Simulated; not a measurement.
**What other settings do to the phonons of SbAs (model cell, started as rocksalt type)**

Which inputs matter for the phonons of SbAs (model cell, started as rocksalt type), and which break the run?

Main program and level: unnamed code; DFT PBEsol, scalar-relativistic, plane waves, PAW.

Most raw output is cut from this account.

The structure was built from a prototype and need not be the compound's stable phase.

**1. The starting structure**

It takes space group Fm-3m (No. 225, cubic). The conventional cell has a = 5.763 Å, b = 5.763 Å, c = 5.763 Å, α = 90.00°, β = 90.00°, γ = 90.00°. Sb has 6 As at 2.88 Å nearest. Nearest to As lie 6 Sb at 2.88 Å. Farther neighbours are not listed.

**2. Modes at Γ**

The cell comes from relaxations at this level that are not shown. The zone centre comes first: it holds the modes that light can see, as far as symmetry allows. No field response is asked, since the mesh shows no gap.

File input.yaml:

```yaml
crystal:
  lattice:
    - [0.0, 2.8813061903, 2.8813061903]
    - [2.8813061903, 0.0, 2.8813061903]
    - [2.8813061903, 2.8813061903, 0.0]
  atoms:
    - { symbol: Sb, position: [0.0, 0.0, 0.0] }
    - { symbol: As, position: [0.5, 0.5, 0.5] }
kpoints:
  mp_grid: { grid: [12, 12, 12] }
hamiltonian:
  xc: pbesol
scf:
  occupations: { method: methfessel_paxton, width: 0.2 }
output:
  eigenvalues: true
phonons:
  method: dfpt
```

The run is started by

```
> dft run input.yaml --threads 4 --pin off --max-ram 7168MiB --backend cpu --events-out ev --progress --plain --runs-dir out
```

Run time: 9.7 s. Hardware: 4 threads of Arm Neoverse V2, shared host; peak memory 0.74 GiB.

This step gave:

- volume per atom: 23.92 Å³
- gap on the k-mesh: 0 eV
- sum-rule residual before enforcement: 1.22e-5 eV/Å²
- point group: m-3m
- highest optical mode at the zone centre (no LO-TO term): -143.4 cm⁻¹
- lowest optical zone-centre mode: -143.4 cm⁻¹

Patterns of degenerate modes are one choice out of their space. The modes at Γ (shares of kinetic energy by element, %) (negative means imaginary):

```tsv
mode	frequency (cm⁻¹)	symmetry	Sb %	As %
1	-143.4	T1u	38	62
2	-143.4	T1u	38	62
3	-143.4	T1u	38	62
4	0.0	acoustic	62	38
5	0.0	acoustic	62	38
6	0.0	acoustic	62	38
```

Displacements in mode 1 (-143.4 cm⁻¹), the largest set to 1:
```
Sb1 -0.62  0.00  0.00
As2  1.00  0.00  0.00
```

Before it was imposed, the acoustic sum rule was missed by 1.2e-5 eV/Å². Small misses are needed for a sound result but don't prove that mesh and cutoff are converged. The lowest optical mode is imaginary, 143.4i cm⁻¹, so the energy falls along it.

**3. Phonons on a q mesh**

Stability and thermal properties need the whole zone. Linear response on a 4×4×4 q mesh gives force constants as far as a supercell of that size would.

Changes to input.yaml since step 2:

```diff
@@ -18 +18,8 @@
   method: dfpt
+  qmesh: [4, 4, 4]
+  temperatures: { t_max: 1000, t_step: 50 }
+  qpath:
+    path:
+      - [[0.0, 0.0, 0.0], [0.5, 0.0, 0.5], [0.625, 0.25, 0.625]]
+      - [[0.375, 0.375, 0.75], [0.0, 0.0, 0.0], [0.5, 0.5, 0.5], [0.5, 0.25, 0.75], [0.5, 0.0, 0.5]]
+    npoints: 10
```

Wall time 5.1 min (4 threads); peak memory 3.7 GiB.

Numbers from this step:

```yaml
sum_rule_residual_before_enforcement: 1.38e-5 eV/Å²
lowest_frequency_on_the_path: -143.4 cm⁻¹
highest_frequency_on_the_path_or_at_a_solved_wavevector: 184.4 cm⁻¹
lowest_mode_on_the_q_mesh_acoustic_modes_at_gamma_apart: -143.4 cm⁻¹
```

Frequencies (cm⁻¹) solved at each irreducible wavevector; negative means imaginary. Frequencies by wavevector, by row:

```tsv
q in reciprocal lattice units	star	mode 1	mode 2	mode 3	mode 4	mode 5	mode 6
0 0 0	1	-143.4	-143.4	-143.4	0	0	0
0 0 0.25	8	68	68	90	139.2	139.2	162.6
0 0 -0.5	4	109	109	145.9	147.2	147.2	163.7
0 0.25 0.25	6	34.6	34.6	62.8	62.8	115.4	142.3
0 0.25 -0.5	24	77.3	80.4	97.4	118.7	126.8	143.7
0 0.25 -0.25	12	55	62.6	103.7	130.9	137.4	152.4
0 -0.5 -0.5	3	42.6	42.6	62	89	100.8	100.8
0.25 -0.5 -0.25	6	61.9	61.9	96	96	115.5	143.1
```

Symmetry leaves 8 wavevectors to solve. The lowest mode among them, the acoustic zeros apart, lies at Γ and is imaginary, 143.4i cm⁻¹, so the energy falls along it.

**4. Test: field response on**

The change under test: field response on. The response to a static field needs a gap. Against the base run the input also has no q mesh and a cap on SCF iterations.

input.yaml, the sections that differ from step 3:

```yaml
scf:
  occupations: { method: methfessel_paxton, width: 0.2 }
  max_iter: 50
phonons:
  method: dfpt
  dielectric: true
  rigid_motions: translations
# crystal, kpoints, hamiltonian, output: as in step 3
```

The job ended after 2 s (4 threads; peak memory 0.42 GiB).

The run ended with an error after its SCF cycle had converged; no result of it is taken.

The fault put into the input: a field response asked of a metal.

**5. Test: response accuracy low**

The change under test: response accuracy low. The key sets when the response loops end. Against the base run the input also has a 2×2×2 q mesh.

input.yaml, the sections that differ from step 4:

```yaml
scf:
  occupations: { method: methfessel_paxton, width: 0.2 }
phonons:
  method: dfpt
  qmesh: [2, 2, 2]
  temperatures: { t_max: 1000, t_step: 50 }
  qpath:
    path:
      - [[0.0, 0.0, 0.0], [0.5, 0.0, 0.5], [0.625, 0.25, 0.625]]
      - [[0.375, 0.375, 0.75], [0.0, 0.0, 0.0], [0.5, 0.5, 0.5], [0.5, 0.25, 0.75], [0.5, 0.0, 0.5]]
    npoints: 10
  response_accuracy: low
# crystal, kpoints, hamiltonian, output: as in step 4
```

Elapsed: 39 s, on 4 threads; peak memory 1.3 GiB.

Numbers from this step:

```
sum-rule residual before enforcement                    : 2.96e-4 eV/Å²
highest frequency on the path or at a solved wavevector : 163.7 cm⁻¹
```

Frequencies (cm⁻¹) solved at each irreducible wavevector; negative means imaginary. Frequencies by wavevector, by row:

```tsv
q in reciprocal lattice units	star	mode 1	mode 2	mode 3	mode 4	mode 5	mode 6
0 0 0	1	-143.4	-143.4	-143.4	0	0	0
0 0 -0.5	4	109	109	145.9	147.2	147.2	163.7
0 -0.5 -0.5	3	42.6	42.6	62	89	100.8	100.8
```

Patterns of degenerate modes are one choice out of their space. Modes at Γ, with each element's share of the kinetic energy (negative means imaginary):

```tsv
mode	frequency (cm⁻¹)	symmetry	Sb %	As %
1	-143.4	T1u	38	62
2	-143.4	T1u	38	62
3	-143.4	T1u	38	62
4	0.0	acoustic	62	38
5	0.0	acoustic	62	38
6	0.0	acoustic	62	38
```

With response accuracy low the modes at Γ move by less than 0.1 cm⁻¹.

**6. Test: Fermi-Dirac smearing 0.025 eV**

The change under test: Fermi-Dirac smearing 0.025 eV. Smearing changes how the states near the Fermi level or the gap screen a displacement. Against the base run the input also has a 2×2×2 q mesh.

Changes to input.yaml since step 5:

```diff
@@ -13,3 +13,3 @@
 scf:
-  occupations: { method: methfessel_paxton, width: 0.2 }
+  occupations: { method: fermi_dirac, width: 0.025 }
 output:
@@ -25,2 +25 @@
     npoints: 10
-  response_accuracy: low
```

The job ended after 46 s (4 threads; peak memory 1.3 GiB; 2.9 min of CPU time).

Numbers from this step:

| Quantity | Value |
| --- | --- |
| sum-rule residual before enforcement | 1.62e-5 eV/Å² |
| lowest frequency on the path | -141.2 cm⁻¹ |
| highest frequency on the path or at a solved wavevector | 162.4 cm⁻¹ |
| highest optical mode at the zone centre (no LO-TO term) | -141.2 cm⁻¹ |
| lowest optical zone-centre mode | -141.2 cm⁻¹ |
| lowest mode on the q mesh (acoustic modes at Γ apart) | -141.2 cm⁻¹ |

Frequencies (cm⁻¹) solved at each irreducible wavevector; negative means imaginary. Frequencies by wavevector, by row:

```tsv
q in reciprocal lattice units	star	mode 1	mode 2	mode 3	mode 4	mode 5	mode 6
0 0 0	1	-141.2	-141.2	-141.2	0	0	0
0 0 -0.5	4	109.2	109.2	143.5	147.1	147.1	162.4
0 -0.5 -0.5	3	43.1	43.1	63.2	90.6	100.4	100.4
```

Patterns of degenerate modes are one choice out of their space. Modes at Γ, with each element's share of the kinetic energy (negative means imaginary):

```tsv
mode	frequency (cm⁻¹)	symmetry	Sb %	As %
1	-141.2	T1u	38	62
2	-141.2	T1u	38	62
3	-141.2	T1u	38	62
4	0.0	acoustic	62	38
5	0.0	acoustic	62	38
6	0.0	acoustic	62	38
```

With Fermi-Dirac smearing 0.025 eV the modes at Γ move by up to 2.2 cm⁻¹.

**7. Summary of results**

```
highest optical mode at the zone centre (no LO-TO term), base                          : -143 cm⁻¹
lowest optical zone-centre mode, base                                                  : -143 cm⁻¹
highest optical mode at the zone centre (no LO-TO term), response accuracy low         : -143 cm⁻¹
lowest optical zone-centre mode, response accuracy low                                 : -143 cm⁻¹
highest optical mode at the zone centre (no LO-TO term), Fermi-Dirac smearing 0.025 eV : -141 cm⁻¹
lowest optical zone-centre mode, Fermi-Dirac smearing 0.025 eV                         : -141 cm⁻¹
```

What this shows: Of the tests that ran, the largest move (2.2 cm⁻¹) comes with Fermi-Dirac smearing 0.025 eV. With field response on the run ended with an error: a field response asked of a metal. With response accuracy low the modes at Γ move by less than 0.1 cm⁻¹. With Fermi-Dirac smearing 0.025 eV the modes at Γ move by up to 2.2 cm⁻¹. The base run itself has imaginary modes: it ran to its end, but the structure is not a minimum. With no gap, or one that is small against the smearing, the frequencies hang on the k mesh and the smearing, most of all near Kohn anomalies. A semilocal functional can close a gap that the real compound would have, so the metallic treatment may be an artefact of the level. Spin-orbit coupling is left out, which can matter for the heavy elements here. A phonon run warned that its eigensolver left some bands unconverged in a pass. The starting cell was built on a prototype and not taken from a measurement, so the phase need not exist. These are harmonic frequencies at zero temperature: anharmonic shifts, linewidths and thermal expansion are left out.

[Logs are printed without paths, hosts, clocks, repeated set-up lines and the standing remarks that a program may print on its own settings, such as how far it seeks lower states.]

[Hosts, paths, dates, database ids (printed as entryN), source tags and the programs' standing remarks are cut or masked in the printed files.]
